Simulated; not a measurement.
# Band gap of Ge4H (hydrogen-terminated (111) film, 8 layers) from density functionals to GW

Aim: the gap of Ge4H (hydrogen-terminated (111) film, 8 layers) at several levels of theory on one structure, with the time that each takes.

Main program and level: unnamed code; density functionals, hybrids and G0W0, plane waves, PAW.

This is a report of a sequence of runs, with most program output left out.

In doubt: masses and optical values from hybrid runs of this build are listed as unsure, which bears on the screening that GW takes from such a start.

### Step 1. The starting structure

The cell holds 10 atoms: 8 Ge and 2 H. Its edges and angles: a = 4.001 Å, b = 4.001 Å, c = 50.500 Å, α = 90.0°, β = 90.0°, γ = 120.0°. It derives from Ge. Vacuum lies along c.

The structure was relaxed with PBEsol (ions only). The runs that relaxed it are not among those shown. The Coulomb interaction is cut off across the vacuum.

The logs state that the PAW files were generated under PBE.

### Step 2. PBEsol on the 6×6×1 mesh

Levels along a band path and on the mesh show where this functional puts the band edges.

This step: DFT, PBEsol, plane waves, PAW; PAW set soft_1.

Contents of input.yaml:

```yaml
crystal:
  lattice:
    - [4.000810168, 0.0, 0.0]
    - [-2.000405084, 3.4648032412, 0.0]
    - [0.0, 0.0, 50.5]
  atoms:
    - { symbol: Ge, position: [0.3333333333, 0.6666666667, 0.3956564849] }
    - { symbol: Ge, position: [0.0, 0.0, 0.4111404981] }
    - { symbol: Ge, position: [0.0, 0.0, 0.4595415556] }
    - { symbol: Ge, position: [0.6666666667, 0.3333333333, 0.4757361296] }
    - { symbol: Ge, position: [0.6666666667, 0.3333333333, 0.5242638704] }
    - { symbol: Ge, position: [0.3333333333, 0.6666666667, 0.5404584444] }
    - { symbol: Ge, position: [0.3333333333, 0.6666666667, 0.5888595019] }
    - { symbol: Ge, position: [0.0, 0.0, 0.6043435151] }
    - { symbol: H, position: [0.3333333333, 0.6666666667, 0.36490774] }
    - { symbol: H, position: [0.0, 0.0, 0.63509226] }
  periodic: [true, true, false]
kpoints:
  mp_grid: { grid: [6, 6, 1] }
  band_path:
    path:
      - [0, 0, 0]
      - [0.5, 0, 0]
      - [0.3333333333333, 0.3333333333333, 0]
      - [0, 0, 0]
    npoints: 10
hamiltonian:
  xc: pbesol
  pseudopotentials: { kind: paw, paw: { folder: soft_1 }, xc_functional: pbe }
scf:
  occupations: { method: fermi_dirac, width: 0.02 }
  n_extra_bands: 7
output:
  eigenvalues: true
  forces: true
  stress: true
  write_density: true
  write_potential: true
  elf: true
  volumetric_format: npy
```

Started as:

```bash
$ dft run input.yaml --threads 3 --pin off --max-ram 92160MiB --backend cuda --events-out ev --progress --plain --runs-dir out --devices 1 --max-vram 13GiB
```

Elapsed: 10 s, on 1 × NVIDIA H100 80GB HBM3 (shared by 6 runs) with 3 threads of AMD EPYC 7R13 (Zen 3), shared host; peak memory 1.2 GiB.

This step gave:

```yaml
filled_bands: 57
gap: 0.3678 eV
valence_top_at: Γ
conduction_bottom_at: Γ
least_direct_gap: 0.3678 eV
cell_height: 50.5 Å
thickness_between_outer_atoms: 13.64 Å
ionisation_potential_top_face: 4.324 eV
electron_affinity_top_face: 3.956 eV
```

Over mesh and path the gap is 0.368 eV, direct, at k = Γ. The program's warnings for this run: xc potential rough in thin density.

### Step 3. PBEsol+SOC on the 6×6×1 mesh

This run has two-component orbitals with spin-orbit coupling.

This step: DFT, PBEsol with spin-orbit coupling, plane waves, PAW; PAW set soft_1.

Changes to input.yaml since step 2:

```diff
@@ -20,14 +20,13 @@
   band_path:
-    path:
-      - [0, 0, 0]
-      - [0.5, 0, 0]
-      - [0.3333333333333, 0.3333333333333, 0]
-      - [0, 0, 0]
-    npoints: 10
+    path: [[0.0, 0.0, 0.0], [0.5, 0.0, 0.0], [0.3333333333, 0.3333333333, 0.0]]
+    npoints: 1
 hamiltonian:
   xc: pbesol
-  pseudopotentials: { kind: paw, paw: { folder: soft_1 }, xc_functional: pbe }
+  pseudopotentials: { kind: paw_fr, paw: { folder: soft_1 }, xc_functional: pbe }
 scf:
   occupations: { method: fermi_dirac, width: 0.02 }
-  n_extra_bands: 7
+  n_extra_bands: 14
+magnetization:
+  noncollinear: true
+  spin_orbit: true
 output:
```

Wall time 14 s (1 × NVIDIA H100 80GB HBM3 (shared by 6 runs) with 3 threads); peak memory 1.7 GiB.

This step gave:

| Quantity | Value |
| --- | --- |
| gap | 0.2716 eV |
| valence top at | Γ |
| conduction bottom at | Γ |
| least direct gap | 0.2716 eV |
| cell height | 50.5 Å |
| thickness between outer atoms | 13.64 Å |
| ionisation potential (top face) | 4.226 eV |
| electron affinity (top face) | 3.954 eV |

Over mesh and listed points the gap is 0.272 eV, direct, at k = Γ. PBEsol+SOC against PBEsol: 0.272 − 0.368 = −0.096 eV, with the same mesh, set of files (read in its fully relativistic form for the spin-orbit run) and cutoff, and both edges at the same k points. The spin-orbit run sees mesh and listed points alone, so its gap is an upper bound: the coupling can move an edge off these points, and the change over the zone, its sign included where it is small, is not known. The program's warnings for this run: xc potential rough in thin density.

### Step 4. HSE06 on the 6×6×1 mesh

HSE06 mixes in a quarter of exact exchange at short range.

This step: DFT, HSE06, plane waves, PAW; PAW set soft_1.

Changes to input.yaml since step 3:

```diff
@@ -23,14 +23,9 @@
 hamiltonian:
-  xc: pbesol
-  pseudopotentials: { kind: paw_fr, paw: { folder: soft_1 }, xc_functional: pbe }
+  xc: hse06
+  pseudopotentials: { kind: paw, paw: { folder: soft_1 } }
 scf:
-  occupations: { method: fermi_dirac, width: 0.02 }
-  n_extra_bands: 14
-magnetization:
-  noncollinear: true
-  spin_orbit: true
+  occupations: { method: fixed }
+  n_extra_bands: 7
 output:
   eigenvalues: true
-  forces: true
-  stress: true
   write_density: true
```

The job ended after 56 s (1 × NVIDIA H100 80GB HBM3 (shared by 6 runs) with 3 threads; peak memory 2.2 GiB; 92 s of CPU time).

Numbers from this step:

- gap: 1.072 eV
- valence top at: Γ
- conduction bottom at: Γ
- least direct gap: 1.072 eV
- ionisation potential (top face): 4.675 eV
- electron affinity (top face): 3.603 eV
- exact-exchange fraction: 0.25

Over mesh and listed points the gap is 1.072 eV, direct, at k = Γ. HSE06 against PBEsol: 1.072 − 0.368 = +0.704 eV, with the same mesh, files and cutoff, and both edges at the same k points. The program's warnings for this run: xc potential rough in thin density.

### Step 5. G0W0@PBEsol, 6×6×1 mesh, 1032 empty bands, screening to 75 eV, PAW set soft_1 files

G0W0 replaces the xc potential by a self-energy built once from the orbitals of the start. Levels are corrected in the window of bands that the input names, at points of the mesh.

This step: G0W0 on PBEsol, plane waves, PAW; PAW set soft_1.

Changes to input.yaml since step 4:

```diff
@@ -19,16 +19,13 @@
   mp_grid: { grid: [6, 6, 1] }
-  band_path:
-    path: [[0.0, 0.0, 0.0], [0.5, 0.0, 0.0], [0.3333333333, 0.3333333333, 0.0]]
-    npoints: 1
 hamiltonian:
-  xc: hse06
-  pseudopotentials: { kind: paw, paw: { folder: soft_1 } }
+  xc: pbesol
+  pseudopotentials: { kind: paw, paw: { folder: soft_1 }, xc_functional: pbe }
 scf:
   occupations: { method: fixed }
-  n_extra_bands: 7
-output:
-  eigenvalues: true
-  write_density: true
-  write_potential: true
-  elf: true
-  volumetric_format: npy
+  convergence: { dr2_threshold: 1.0e-10 }
+gw:
+  n_empty_bands: 1032
+  ecut_chi: 75.0
+  qp_bands: [v3, c3]
+  qp_kpoints: band_edges
+  screening: { model: contour_deformation }
```

Run time: 87 s. Hardware: 1 × NVIDIA H100 80GB HBM3 (shared by 6 runs) with 3 threads; peak memory 4.6 GiB; 2.6 min of CPU time.

Numbers from this step:

- bands summed: 1089
- plane waves in the screening matrix: 1013
- G0W0 gap over the corrected points: 0.9692 eV
- k of the valence top: 0, 0, 0
- k of the conduction bottom: 0, 0, 0
- starting gap on the mesh: 0.3678 eV
- Z at the valence top: 0.7192
- Z at the conduction bottom: 0.7240
- least direct G0W0 gap over the corrected points: 0.9692 eV

Over 5 of 7 irreducible mesh points the G0W0 gap is 0.969 eV, direct, at k = Γ. The PBEsol gap of this run on the mesh is 0.368 eV. The two states that bound the G0W0 gap lie that far apart at the start, so the correction of the gap is 0.969 − 0.368 = +0.601 eV. The program marks 1 of the 30 corrected levels as in doubt (Σc rises), among them the conduction bottom.

### Step 6. G0W0@HSE06, 6×6×1 mesh, 479 empty bands, screening to 45 eV, PAW set soft_1 files

This step: G0W0 on HSE06, plane waves, PAW; PAW set soft_1.

Changes to input.yaml since step 5:

```diff
@@ -20,10 +20,9 @@
 hamiltonian:
-  xc: pbesol
-  pseudopotentials: { kind: paw, paw: { folder: soft_1 }, xc_functional: pbe }
+  xc: hse06
+  pseudopotentials: { kind: paw, paw: { folder: soft_1 } }
 scf:
   occupations: { method: fixed }
-  convergence: { dr2_threshold: 1.0e-10 }
 gw:
-  n_empty_bands: 1032
-  ecut_chi: 75.0
+  n_empty_bands: 479
+  ecut_chi: 45
   qp_bands: [v3, c3]
```

Run time: 3.9 min. Hardware: 1 × NVIDIA H100 80GB HBM3 (shared by 6 runs) with 3 threads; peak memory 3.8 GiB.

Numbers from this step:

| Item | Value |
| --- | --- |
| bands summed | 536 |
| plane waves in the screening matrix | 475 |
| G0W0 gap over the corrected points | 1.403 eV |
| k of the valence top | 0, 0, 0 |
| k of the conduction bottom | 0, 0, 0 |
| starting gap on the mesh | 1.072 eV |
| Z at the valence top | 0.7775 |
| Z at the conduction bottom | 0.7806 |
| least direct G0W0 gap over the corrected points | 1.403 eV |

Over 5 of 7 irreducible mesh points the G0W0 gap is 1.403 eV, direct, at k = Γ. The HSE06 gap of this run on the mesh is 1.072 eV. The two states that bound the G0W0 gap lie that far apart at the start, so the correction of the gap is 1.403 − 1.072 = +0.331 eV. G0W0@HSE06 against G0W0@PBEsol with 1089 bands: 1.403 − 0.969 = +0.434 eV. The runs also differ in empty bands (1032 and 479) and screening cutoff (eV) (75.0 and 45), so how much of this comes from the start alone is not known. The program doubts an edge level of G0W0@PBEsol with 1089 bands (6×6×1, soft_1 PAW).

### Step 7. All levels together

Each gap is the least one over the points named; times are wall times on shared hosts, not benchmarks. A G0W0 time includes the run's own self-consistent start. Runs with listed points see these and the mesh alone, so an edge that moves elsewhere is missed. Rows marked * are further runs, not shown as steps, whose inputs differ from the G0W0 step on the same start in the columns given; solver thresholds can differ too. Rows marked ? have an edge level that the program doubts.

```
       level   mesh       files, cutoff  bands summed, screening                          points  gap (eV)  valence top  conduction bottom  least direct gap (eV)     time
      PBEsol  6×6×1  soft_1 PAW, 420 eV                        -                   mesh and path     0.368            Γ                  Γ                  0.368     10 s
  PBEsol+SOC  6×6×1  soft_1 PAW, 420 eV                        -          mesh and listed points     0.272            Γ                  Γ                  0.272     14 s
       HSE06  6×6×1  soft_1 PAW, 420 eV                        -          mesh and listed points     1.072            Γ                  Γ                  1.072     56 s
G0W0@PBEsol*  6×6×1  soft_1 PAW, 420 eV               474, 41 eV  5 of 7 irreducible mesh points     0.872            Γ                  Γ                  0.872     47 s
G0W0@PBEsol?  6×6×1  soft_1 PAW, 420 eV              1089, 75 eV  5 of 7 irreducible mesh points     0.969            Γ                  Γ                  0.969     87 s
  G0W0@HSE06  6×6×1  soft_1 PAW, 420 eV               536, 45 eV  5 of 7 irreducible mesh points     1.403            Γ                  Γ                  1.403  3.9 min
```

### Step 8. What came out

```
PBEsol, over mesh and path                                           : 0.368 eV
PBEsol+SOC, over mesh and listed points                              : 0.272 eV
HSE06, over mesh and listed points                                   : 1.072 eV
G0W0@PBEsol (1089 bands, 6×6×1), over 5 of 7 irreducible mesh points : 0.969 eV
G0W0@HSE06, over 5 of 7 irreducible mesh points                      : 1.403 eV
known limits                                                         : finite bands, screening cutoff and k mesh; no spin-orbit coupling in G0W0
```

What this shows: The rows run from 0.272 eV (PBEsol+SOC) to 1.403 eV (G0W0@HSE06). They differ in bands and screening cutoff of G0W0 and the points over which the gap was sought as well as in level, so only pairs that share these are like for like. PBEsol+SOC against PBEsol: 0.272 − 0.368 = −0.096 eV, with the same mesh, set of files (read in its fully relativistic form for the spin-orbit run) and cutoff, and both edges at the same k points. The spin-orbit run sees mesh and listed points alone, so its gap is an upper bound: the coupling can move an edge off these points, and the change over the zone, its sign included where it is small, is not known. HSE06 against PBEsol: 1.072 − 0.368 = +0.704 eV, with the same mesh, files and cutoff, and both edges at the same k points. G0W0@PBEsol (1089 bands, 6×6×1) moves the gap of its own start on the mesh by 0.969 − 0.368 = +0.601 eV, between the same two levels. Both edges that PBEsol shows over mesh and path lie at k points where levels were corrected. Levels at other points were not corrected, so a lower G0W0 gap elsewhere in the zone is not ruled out. G0W0@HSE06 moves the gap of its own start on the mesh by 1.403 − 1.072 = +0.331 eV, between the same two levels. Both edges that HSE06 shows over mesh and listed points lie at k points where levels were corrected. Levels at other points were not corrected, so a lower G0W0 gap elsewhere in the zone is not ruled out. What spin-orbit coupling does to the G0W0 levels was not computed, so no sum with the G0W0 gap is formed. For G0W0@PBEsol: from 474 bands and 41 eV to 1089 bands and 75 eV the gap moves by 0.969 − 0.872 = +0.097 eV; bands and screening cutoff rise together, so their parts are not told apart. Two runs can't test a law of convergence, so the limit is not known. The other G0W0 rows are shown at one basis each (536 bands), so their distance from the limit is not known here. For G0W0@PBEsol (1089 bands, 6×6×1): the program marks 1 of the 30 corrected levels as in doubt (Σc rises), among them the conduction bottom. The G0W0 runs are scalar-relativistic. No pair of G0W0 runs that differ in the mesh alone is shown (6×6×1 is a supercell whose nearest images lie 24 Å apart), so the error from the mesh is not known here. G0W0 is shown with one set of atomic data (soft_1 PAW), so the error from the files is not known here.

[Paths, hosts, dates, memory and timing lines, banners, echoed tables and standing remarks are left out of the program output.]

[Logs are printed without paths, hosts, clocks, repeated set-up lines and the standing remarks that a program may print on its own settings, such as how far it seeks lower states.]

[Runs of the session that timed out or met a known fault of the program may be left out.]

[Cells called generated may have been cut or substituted from an entry of the Crystallography Open Database or the Materials Project.]

[Hosts, paths, dates, database ids (printed as entryN), source tags and the programs' standing remarks are cut or masked in the printed files.]
